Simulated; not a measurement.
# Photoemission of amorphous Ga2O3, part 6 of 7

Aim: make a small model of amorphous Ga2O3 and see how disorder spreads its core levels and valence spectrum.

DFT, LDA, plane-wave PAW, scalar-relativistic; PAW set soft_1.

So far. Step 5 (Dynamics at 300 K): Beyond half the shortest lattice vector, 3.5 Å, g(r) counts periodic images.

## 7. Valence states

The base run gives the projected DOS, from which the spectra are built.

input.yaml reads:

```yaml
crystal:
  lattice:
    - [7.0631964472, 0.0, 0.0]
    - [0.0, 7.0631964472, 0.0]
    - [0.0, 0.0, 7.0631964472]
  atoms:
    - { symbol: Ga, position: [1.1563186355, 0.8750952147, 0.4712135424] }
    - { symbol: Ga, position: [0.5567134675, 0.3520537834, 0.1819668969] }
    - { symbol: Ga, position: [1.1990133381, 0.6663495469, 0.1411388083] }
    - { symbol: Ga, position: [0.2532405569, 1.0089415024, 0.8521811165] }
    - { symbol: Ga, position: [0.8241268375, 0.5944760853, 0.3912042894] }
    - { symbol: Ga, position: [0.3328803569, 0.5005508514, 0.4701763047] }
    - { symbol: Ga, position: [0.5798037018, 0.8445258954, 0.138960677] }
    - { symbol: Ga, position: [0.8992921255, 0.7073012552, 0.8037173901] }
    - { symbol: Ga, position: [0.5318512569, 1.1178246718, 0.5053317834] }
    - { symbol: Ga, position: [0.9794089479, 0.3373038864, 0.0657130041] }
    - { symbol: Ga, position: [0.7426263471, 1.1010829543, 0.8400856907] }
    - { symbol: Ga, position: [1.0138492314, 0.2540909368, 0.5342497228] }
    - { symbol: O, position: [0.8066138602, 1.1102305006, 0.5917122496] }
    - { symbol: O, position: [0.5504850764, 0.3722755154, 0.4591052475] }
    - { symbol: O, position: [0.7201850987, 1.3131731996, -0.0187243946] }
    - { symbol: O, position: [0.1075335829, 0.8423824328, 0.7177220777] }
    - { symbol: O, position: [0.2943557804, 0.4234018581, 0.1918113287] }
    - { symbol: O, position: [0.3656857815, 0.7458167721, 0.3924890742] }
    - { symbol: O, position: [-0.2579875547, 0.6583954721, 0.6177679615] }
    - { symbol: O, position: [0.4810345249, 1.0796001086, 0.7557833648] }
    - { symbol: O, position: [0.1204765241, 0.4764476889, -0.3951132043] }
    - { symbol: O, position: [1.0280922531, 0.5692722737, -0.0264988422] }
    - { symbol: O, position: [1.0034023088, 0.7674076877, 0.2970413738] }
    - { symbol: O, position: [0.3439436873, 0.84191388, 0.0265758156] }
    - { symbol: O, position: [0.5700788869, 1.0755208953, 0.2534400698] }
    - { symbol: O, position: [1.0542729259, 0.1607552697, 0.9019834153] }
    - { symbol: O, position: [0.9112622356, 0.3550484539, 0.3124220951] }
    - { symbol: O, position: [0.7662718244, 0.8774306741, -0.0426576664] }
    - { symbol: O, position: [1.2284782223, 1.1193351792, 0.4722826238] }
    - { symbol: O, position: [0.6528977726, 0.6078392949, 0.1967328968] }
kpoints:
  mp_grid: { grid: [2, 2, 2] }
scf:
  occupations: { method: fermi_dirac, width: 0.03 }
  n_extra_bands: 23
hamiltonian:
  xc: lda
  pseudopotentials: { kind: paw, paw: { folder: soft_1 }, xc_functional: pbe }
output:
  forces: true
  stress: true
  dos:
    projected:
      site_lists:
        Ga: [0, 1, 2, 3, 4, 5, 6, 7, 8, 9, 10, 11]
        O: [12, 13, 14, 15, 16, 17, 18, 19, 20, 21, 22, 23, 24, 25, 26, 27, 28, 29]
    de: 0.05
    e_range: [-30, 12]
    method: { smearing: { sigma: 0.15, scheme: gaussian } }
  write_density: true
  write_potential: true
  elf: true
  volumetric_format: npy
```

Command:

```sh
$ dft run input.yaml --threads 8 --pin off --max-ram 23552MiB --backend cpu --events-out ev --progress --plain --runs-dir out
```

Numbers of over 12 decimals in the logs are rounded to 6 here.

Output:

```text
[...]
Crystal: 30 atoms, lattice volume = 352.374 Å³
Basis set: ecut = 420 eV, 6931 PW (Γ)
Bands: 155, of which v1, the nominal top of the filled ones, is band 132 counted from 1 (131 counted from 0)
Symmetry: 1 space group operations
[...]
k-points: 8
[...]
SCF iter   1: F=—  HF=-54493.805359 eV  |F-HF|=—  |Δ(HF+E_count)|=         —  Δρ=1.09e-1  dr2=2.23e1  ethr=3.10e-3  ⟨swp⟩=6.0  Hψ=4242  notcnv=0  defer=6
[...]
SCF iter  13: F=-54485.709743 eV  HF=-54485.709743 eV  |F-HF|=3.26e-8  |Δ(HF+E_count)|=   5.28e-8  Δρ=3.87e-6  dr2=4.51e-8  ethr=3.79e-11  ⟨swp⟩=16.2  Hψ=9683  notcnv=0
SCF 1 converged in 13 iterations: F = -54485.709743 eV  dr2 = 4.51e-8
[...]
SCF converged after 13 iterations
Free energy (F): -54485.709743 eV
[...]
Internal energy: -54485.709743 eV  (E = F + TS)
E sigma→0 (E₀):  -54485.709743 eV
Fermi energy:    7.331923 eV
[...]
--- Forces (eV/Å), atoms counted from 1 ---
  atom   1  Ga     0.00101697     0.00117342     0.00335809
  atom   2  Ga    -0.00575033     0.00195404    -0.00365001
  atom   3  Ga     0.00086354    -0.00408108    -0.01021399
  atom   4  Ga    -0.00110028     0.00030659     0.01010261
  atom   5  Ga    -0.00052605    -0.00723642    -0.01074330
  atom   6  Ga     0.00286328    -0.00022984    -0.01016933
  atom   7  Ga    -0.00290904    -0.00678926    -0.00293040
  atom   8  Ga     0.00937371    -0.00225145     0.00855653
  atom   9  Ga    -0.00382043    -0.00005915     0.00010374
  atom  10  Ga    -0.00319736    -0.00226529    -0.00504022
  atom  11  Ga     0.00205273     0.00405261     0.00217655
  atom  12  Ga     0.00225805    -0.00099187    -0.00100775
  atom  13  O     -0.00444270    -0.00463789     0.00198510
  atom  14  O     -0.01068705     0.00411008     0.00442315
  atom  15  O      0.00134828    -0.00321796    -0.00214739
  atom  16  O     -0.00712490    -0.00409911     0.00210976
  atom  17  O      0.00036048     0.00145016     0.00787500
  atom  18  O      0.00568739    -0.00075600     0.01261513
  atom  19  O     -0.00777610     0.00502146    -0.00417405
  atom  20  O      0.00348722    -0.00107589    -0.01147183
  atom  21  O      0.00987639     0.00256921    -0.01127126
  atom  22  O      0.00197252    -0.00062052     0.00446130
  atom  23  O      0.00389893    -0.00204149    -0.00162558
  atom  24  O      0.00249522    -0.00050270     0.00629981
  atom  25  O     -0.00835707     0.00140860     0.01074511
  atom  26  O     -0.00145452     0.00085780    -0.00386118
  atom  27  O      0.00298861     0.00288681     0.00430749
  atom  28  O      0.00380966     0.00510775    -0.00573442
  atom  29  O      0.00219048     0.00537078    -0.00106616
  atom  30  O      0.00062615     0.00458466     0.00600910
  max |Σ_I F_I| component: 2.38e-5 eV/Å
--- Stress (GPa, compression-positive) ---
       -0.086257       0.731307       2.299361
        0.731307       8.554035      -0.808680
        2.299361      -0.808680       7.486896
  P = ⅓ Tr σ = 5.3182 GPa (53.182 kbar)
--- Band table (eV; the first three rows and the last of 8) ---
  k-point 0: bands = [... 128 lower, 5.8119, 5.9086, 5.9975, 6.1365, 8.4545, 11.5510, 11.6219, 11.9199, ... 19 higher]
  k-point 1: bands = [... 128 lower, 5.6966, 5.8464, 6.0527, 6.1508, 9.9227, 10.1688, 11.7050, 11.9361, ... 19 higher]
  k-point 2: bands = [... 128 lower, 5.6542, 5.9045, 5.9754, 6.0680, 9.8207, 10.2512, 11.8404, 11.9776, ... 19 higher]
  k-point 7: bands = [... 128 lower, 5.6919, 5.7569, 6.0056, 6.1263, 11.2376, 11.2929, 11.3547, 11.5312, ... 19 higher]
```

It took 9.7 s on 8 threads of Arm Neoverse V1, shared host; peak memory 2.1 GiB; 70 s of CPU time.

A gap read on the k-mesh alone can miss the band edges.

This step gave:

```
pressure                                       : 5.318 GPa
gap on the k-mesh                              : 2.283 eV
zero of energy                                 : valence-band maximum
share of occupied states in no projected shell : 0.0026 of the occupied states in the window
```

The DOS has structure finer than the step of the table below, so its rows give means over 2 eV, whole bins alone (the curve runs from -20.9 to 9.04 eV). Peaks (eV: height): total -17.4: 32.5, -12.9: 141, -1.0: 31.0; O 2p -1.0: 29.3; Ga 3d -12.9: 137; Ga 4p -17.4: 4.32, -11.9: 0.822, -4.5: 2.54, 8.1: 5.11; Ga 4s -6.4: 2.89, 6.1: 2.89, 6.9: 3.56, 8.8: 1.94.

DOS against E, zero at the valence-band maximum; means over each step; values in states/eV/cell:

```csv
E (eV),total,O 2p,Ga 3d,Ga 4p,Ga 4s,O 2s
-18,16.0,0.118,1.83,2.34,0.989,10.7
-16,1.95,0.0263,0.320,0.244,0.0597,1.30
-14,16.2,0.436,15.6,0.0324,0.0258,0.0320
-12,43.8,0.596,41.1,0.486,0.183,1.48
-10,0,0,0,0,0,0
-8,0.976,0.599,0.0246,0.0437,0.286,0.0201
-6,8.86,5.61,0.226,0.628,1.97,0.399
-4,13.1,9.71,0.276,2.10,0.537,0.408
-2,20.7,18.1,0.404,1.43,0.217,0.337
0,10.4,9.92,0.130,0.159,0.0281,0.0806
2,0.125,0.00856,3.4e-4,0.00579,0.0733,0.0349
4,1.84,0.442,0.00449,0.426,0.570,0.362
6,7.45,1.60,0.0139,2.30,2.35,0.899
8,9.53,1.73,0.0148,4.32,1.98,0.747
```

This run's widths, added to any smearing of the DOS itself: Gaussian 0.15 eV, Lorentzian 0.1 eV. Table of intensity by binding energy, zero at the valence-band maximum; values in % of the maximum within 13 eV:

```csv
binding energy (eV),21.2 eV,60 eV,900 eV,1486.7 eV,8047.8 eV
-1,0.938,0.582,0.0231,0.0250,0.0952
0,30.3,18.5,0.390,0.391,1.09
1,98.8,60.3,1.36,1.38,4.16
2,65.6,39.9,1.21,1.38,6.50
3,50.8,30.7,1.14,1.43,9.20
4,36.1,21.8,0.986,1.33,11.0
5,24.7,15.4,0.949,1.42,16.9
6,23.1,14.9,1.16,1.91,30.9
7,16.5,10.6,0.839,1.41,25.4
8,0.499,0.393,0.0934,0.108,0.648
9,0.217,0.262,0.127,0.134,0.354
10,0.136,0.330,0.237,0.245,0.434
11,0.0961,0.866,0.759,0.784,1.25
12,-,23.0,21.1,21.9,37.5
13,-,95.2,94.4,94.3,93.7
14,-,1.35,1.28,1.29,1.55
15,-,0.445,0.367,0.389,0.797
16,-,0.517,0.313,0.386,1.71
17,-,13.1,6.23,8.88,54.7
18,-,16.2,7.48,11.2,81.3
19,-,1.62,0.744,1.17,11.2
20,-,0.160,0.0845,0.113,0.670
```

Maxima picked by a test of local sharpness, so broad peaks and shoulders can be missing; peaks within 0.45 eV of a curve's cut are left out. Valence peaks, by row:

```csv
photon energy (eV),binding energy (eV),height (% of the maximum within 13 eV),main shell,its share (%)
21.2,6.34,25.54,O 2p,97.85
21.2,4.44,37.73,O 2p,95.16
21.2,3.54,44.67,O 2p,96.11
21.2,2.79,54.66,O 2p,97.08
21.2,0.94,100,O 2p,99.57
60,17.34,28.29,O 2s,86.5
60,12.89,100,Ga 3d,94.46
60,6.34,16.39,O 2p,92.45
60,4.44,22.79,O 2p,95.52
60,3.54,26.93,O 2p,96.7
60,2.74,33.1,O 2p,97.26
60,0.94,61.04,O 2p,98.91
900,17.34,13.38,O 2s,71.24
900,12.89,100,Ga 3d,99.61
1487,17.34,19.23,O 2s,77.8
1487,12.89,100,Ga 3d,99.4
8048,17.34,120.9,O 2s,87.87
8048,12.89,100,Ga 3d,94.07
8048,6.34,35.52,Ga 4s,90.99
8048,5.24,21,Ga 4s,80.56
8048,2.84,9.623,Ga 4s,48.92
```

Shapes are the site's partial DOS without matrix elements, which overweights lines from ligand s bands. The intensity by emission energy less the core level's binding energy, zero at the valence-band maximum; read off at these points; 7 of 9 lines; values in % of the unpolarised maximum:

```csv
emission energy less the core level's binding energy (eV),Ga K-beta valence,"Ga K-beta valence, E along x","Ga K-beta valence, E along y","Ga K-beta valence, E along z",Ga L3-N1,O K,"O K, E along x"
-20.0,19.1,19.2,19.0,19.2,4.82,0.0402,0.0410
-19.0,46.9,47.2,46.5,47.0,26.5,0.113,0.116
-18.0,90.9,90.5,90.4,91.8,48.1,0.555,0.627
-17.7,96.3,95.9,96.6,96.3,41.3,0.611,0.671
-17.6,96.4,96.1,97.1,96.0,38.2,0.640,0.696
-17.0,78.9,79.6,79.5,77.7,20.1,0.504,0.524
-16.0,34.4,34.6,33.3,35.4,5.33,0.0943,0.107
-15.0,17.5,17.7,17.2,17.7,2.62,0.114,0.115
-14.0,14.7,15.0,14.6,14.5,2.87,0.286,0.282
-13.0,21.2,21.9,21.3,20.3,9.19,8.73,8.68
-12.3,25.8,26.3,26.3,24.7,11.9,2.32,2.32
-12.0,25.1,25.3,25.7,24.4,10.4,1.47,1.54
-11.0,15.0,14.8,15.1,15.0,3.68,0.236,0.234
-10.0,10.1,10.2,10.2,9.99,3.27,0.245,0.247
-9.0,10.5,10.8,10.5,10.2,5.28,0.363,0.368
-8.0,15.3,16.0,15.2,14.6,14.5,0.813,0.844
-7.0,28.4,30.0,28.2,26.9,74.8,16.4,17.8
-6.0,46.5,49.2,46.4,43.9,93.6,23.5,22.7
-5.0,74.7,78.4,73.2,72.4,54.5,25.3,25.6
-4.0,98.1,102,95.8,96.4,30.6,36.7,37.1
-3.7,99.8,103,97.6,98.7,26.8,42.7,40.7
-3.6,100.0,103,97.9,98.9,25.6,43.9,42.5
-3.5,99.9,103,98.0,98.9,24.4,44.1,43.5
-3.0,96.0,96.6,96.0,95.6,20.4,51.2,47.6
-2.0,74.5,72.0,77.7,73.9,12.4,67.0,69.0
-1.0,45.1,42.9,47.7,44.7,6.77,99.4,97.6
0.0,22.7,21.2,24.5,22.6,2.88,31.7,28.3
1.0,11.6,11.0,12.3,11.5,1.35,1.53,1.52
```

Shapes are the site's partial DOS without matrix elements, which overweights lines from ligand s bands. Emission peaks, by row:

```csv
line,energy (eV),height (%)
Ga K-beta valence,-17.64,96.59
Ga K-beta valence,-12.24,25.84
Ga K-beta valence,-3.59,100
"Ga K-beta valence, E along x",-17.64,96.26
"Ga K-beta valence, E along x",-12.29,26.33
"Ga K-beta valence, E along x",-3.69,103.3
"Ga K-beta valence, E along y",-17.59,97.2
"Ga K-beta valence, E along y",-12.24,26.41
"Ga K-beta valence, E along y",-3.49,98.02
"Ga K-beta valence, E along z",-17.69,96.46
"Ga K-beta valence, E along z",-12.19,24.82
"Ga K-beta valence, E along z",-3.54,98.94
Ga L3-N1,-18.24,49.99
Ga L3-N1,-12.44,12.03
Ga L3-N1,-6.34,100
O K,-13.04,8.954
O K,-6.29,25.49
O K,-4.44,36.77
O K,-3.54,44.36
O K,-2.69,55.29
O K,-0.99,100
"O K, E along x",-13.04,8.975
"O K, E along x",-6.29,25.47
"O K, E along x",-4.49,38.02
"O K, E along x",-3.49,43.77
"O K, E along x",-2.74,53.92
"O K, E along x",-0.89,101.4
"O K, E along y",-13.04,9.045
"O K, E along y",-6.29,26.65
"O K, E along y",-4.39,36.63
"O K, E along y",-1.04,98.79
"O K, E along z",-13.04,8.841
"O K, E along z",-6.29,24.34
"O K, E along z",-4.39,36.12
"O K, E along z",-3.64,47.1
"O K, E along z",-2.84,58.22
"O K, E along z",-0.99,102.8
```

The spectra weight each projected shell by its atomic cross section (Dirac–Hartree–Slater) and angular factor, for linear light with the analyser at 0° from the polarisation. Broadening, on top of any smearing of the DOS itself: a Gaussian of 0.15 eV and a Lorentzian of 0.1 eV plus 0 times the binding energy (full widths), Fermi edge at 77 K. Curves are cut 10 eV under the photon energy, above any shell that the free atom's threshold puts out of reach, or at the lower edge of the window: 11.2 eV at 21.2 eV, 20.9 eV at 60 eV, 20.9 eV at 900 eV, 20.9 eV at 1486.7 eV and 20.9 eV at 8047.8 eV. Dipole terms alone, which is rough above 3 keV; no background, satellites or final-state effects.

How the area divides among the shells (%):

```csv
shell,21.2 eV,60 eV,900 eV,1486.7 eV,8047.8 eV
Ga 4s,0.0,0.5,1.5,3.2,28.0
Ga 4p,2.0,0.1,1.0,1.7,3.8
Ga 3d,0.0,27.8,82.9,75.7,24.6
O 2s,0.0,11.1,12.2,17.6,42.9
O 2p,98.0,60.6,2.3,1.8,0.6
```

The largest force component on a free atom is 0.013 eV/Å, so the atoms are at rest for these settings too.

## 8. Z+1 stand-in on atom 1

System of this step: Ga11GeO18. The cell holds 30 atoms: 1 Ge, 11 Ga and 18 O. Cell: a = 7.063 Å, b = 7.063 Å, c = 7.063 Å, α = 90.0°, β = 90.0°, γ = 90.0°.

An atom with a screened core hole acts much like the next element, so total energies with that element on different sites give core-level shifts.

input.yaml: that of step 7 with these lines changed.

```diff
@@ -6,3 +6,3 @@
   atoms:
-    - { symbol: Ga, position: [1.1563186355, 0.8750952147, 0.4712135424] }
+    - { symbol: Ge, position: [1.1563186355, 0.8750952147, 0.4712135424] }
     - { symbol: Ga, position: [0.5567134675, 0.3520537834, 0.1819668969] }
@@ -40,3 +40,3 @@
   occupations: { method: fermi_dirac, width: 0.03 }
-  n_extra_bands: 23
+  n_extra_bands: 25
 hamiltonian:
@@ -47,13 +47 @@
   stress: true
-  dos:
-    projected:
-      site_lists:
-        Ga: [0, 1, 2, 3, 4, 5, 6, 7, 8, 9, 10, 11]
-        O: [12, 13, 14, 15, 16, 17, 18, 19, 20, 21, 22, 23, 24, 25, 26, 27, 28, 29]
-    de: 0.05
-    e_range: [-30, 12]
-    method: { smearing: { sigma: 0.15, scheme: gaussian } }
-  write_density: true
-  write_potential: true
-  elf: true
-  volumetric_format: npy
```

Output:

```text
[...]
Crystal: 30 atoms, lattice volume = 352.374 Å³
Basis set: ecut = 420 eV, 6931 PW (Γ)
Bands: 158, of which v1, the nominal top of the filled ones, is band 133 counted from 1 (132 counted from 0)
Symmetry: 1 space group operations
[...]
k-points: 8
[...]
SCF iter   1: F=—  HF=-55000.331286 eV  |F-HF|=—  |Δ(HF+E_count)|=         —  Δρ=1.07e-1  dr2=2.22e1  ethr=3.10e-3  ⟨swp⟩=6.0  Hψ=5105  notcnv=0  defer=5
[...]
SCF iter  13: F=-54992.345051 eV  HF=-54992.345051 eV  |F-HF|=3.85e-9  |Δ(HF+E_count)|=   1.04e-8  Δρ=2.58e-6  dr2=3.08e-8  ethr=3.77e-11  ⟨swp⟩=4.0  Hψ=4476  notcnv=0
SCF 1 converged in 13 iterations: F = -54992.345051 eV  dr2 = 3.08e-8
[...]
SCF converged after 13 iterations
Free energy (F): -54992.345051 eV
[...]
Internal energy: -54992.344513 eV  (E = F + TS)
E sigma→0 (E₀):  -54992.344782 eV
Entropy (-TS):   -0.000538 eV (-0.018 meV/atom)
Fermi energy:    9.918823 eV
[...]
--- Forces (eV/Å), atoms counted from 1 ---
  atom   1  Ge     0.20133908     0.25169212    -0.02262315
  atom   2  Ga     0.05118387    -0.17523253    -0.17438481
  atom   3  Ga     0.21220943    -0.43181343    -0.78647809
  atom   4  Ga     0.47037695     0.63023244     0.62933706
  atom   5  Ga    -0.46852054    -0.48529158     0.21813734
  atom   6  Ga     0.09920505    -0.68078434     0.18212213
  atom   7  Ga     0.23212466     0.20458712    -0.20116166
  atom   8  Ga    -0.63388372    -0.35681519     0.22407602
  atom   9  Ga     0.59271633    -0.02945356     0.05446489
  atom  10  Ga    -0.08663906    -0.17700364    -0.01833732
  atom  11  Ga    -0.06100546     0.14988153     0.04465776
  atom  12  Ga    -0.64348090     0.25944567     0.13203578
  atom  13  O     -0.01263372    -0.12225686    -0.03130732
  atom  14  O     -0.01600936     0.14256670    -0.00834821
  atom  15  O      0.07909694     0.06407361    -0.01327105
  atom  16  O      0.34341999    -0.09654433    -0.99738400
  atom  17  O     -0.09004803     0.15947406     0.15482832
  atom  18  O     -0.74216664     0.99424377     0.52339557
  atom  19  O      0.01593236     0.08457439    -0.01291134
  atom  20  O     -0.17029009    -0.03972376     0.06152726
  atom  21  O      0.04392468     0.20541251    -0.00606966
  atom  22  O      0.04673331     0.19099624    -0.01357995
  atom  23  O      0.36783160     0.48392821     0.29793302
  atom  24  O     -0.08226970    -0.16493226     0.07293687
  atom  25  O     -0.07828987    -0.02793463    -0.07955410
  atom  26  O     -0.00575794    -0.15149716    -0.16828468
  atom  27  O      0.05270852     0.09944487     0.07882606
  atom  28  O      0.15755678    -0.11975502    -0.05393540
  atom  29  O      0.17544504    -0.97709200    -0.19425483
  atom  30  O     -0.05082467     0.11557770     0.10762968
  max |Σ_I F_I| component: 2.22e-5 eV/Å
--- Stress (GPa, compression-positive) ---
        2.540978       1.496020       1.990307
        1.496020      10.115926      -0.992600
        1.990307      -0.992601       9.034408
  P = ⅓ Tr σ = 7.2304 GPa (72.304 kbar)
```

Wall time 6.3 s (8 threads); peak memory 2.1 GiB; 46 s of CPU time.

This run has no spin polarisation although its electron count is odd.

This step gave:

* free energy: -54992.3451 eV
* energy at zero smearing: -54992.3448 eV
* smearing term TS: 5.38e-4 eV
* Fermi energy: 9.919 eV
* pressure: 7.230 GPa

The largest force, 1.35 eV/Å, shows that the atoms would still move at this level, mesh and basis.

[end of part 6 of 7]

[Logs are printed without paths, hosts, clocks, repeated set-up lines and the standing remarks that a program may print on its own settings, such as how far it seeks lower states.]

[Hosts, paths, dates, database ids (printed as entryN), source tags and the programs' standing remarks are cut or masked in the printed files.]

[Maps of the electrostatic potential energy from the program leave out the sawtooth potential of an applied field or a dipole correction, so their vacuum need not be flat; work functions include it.]
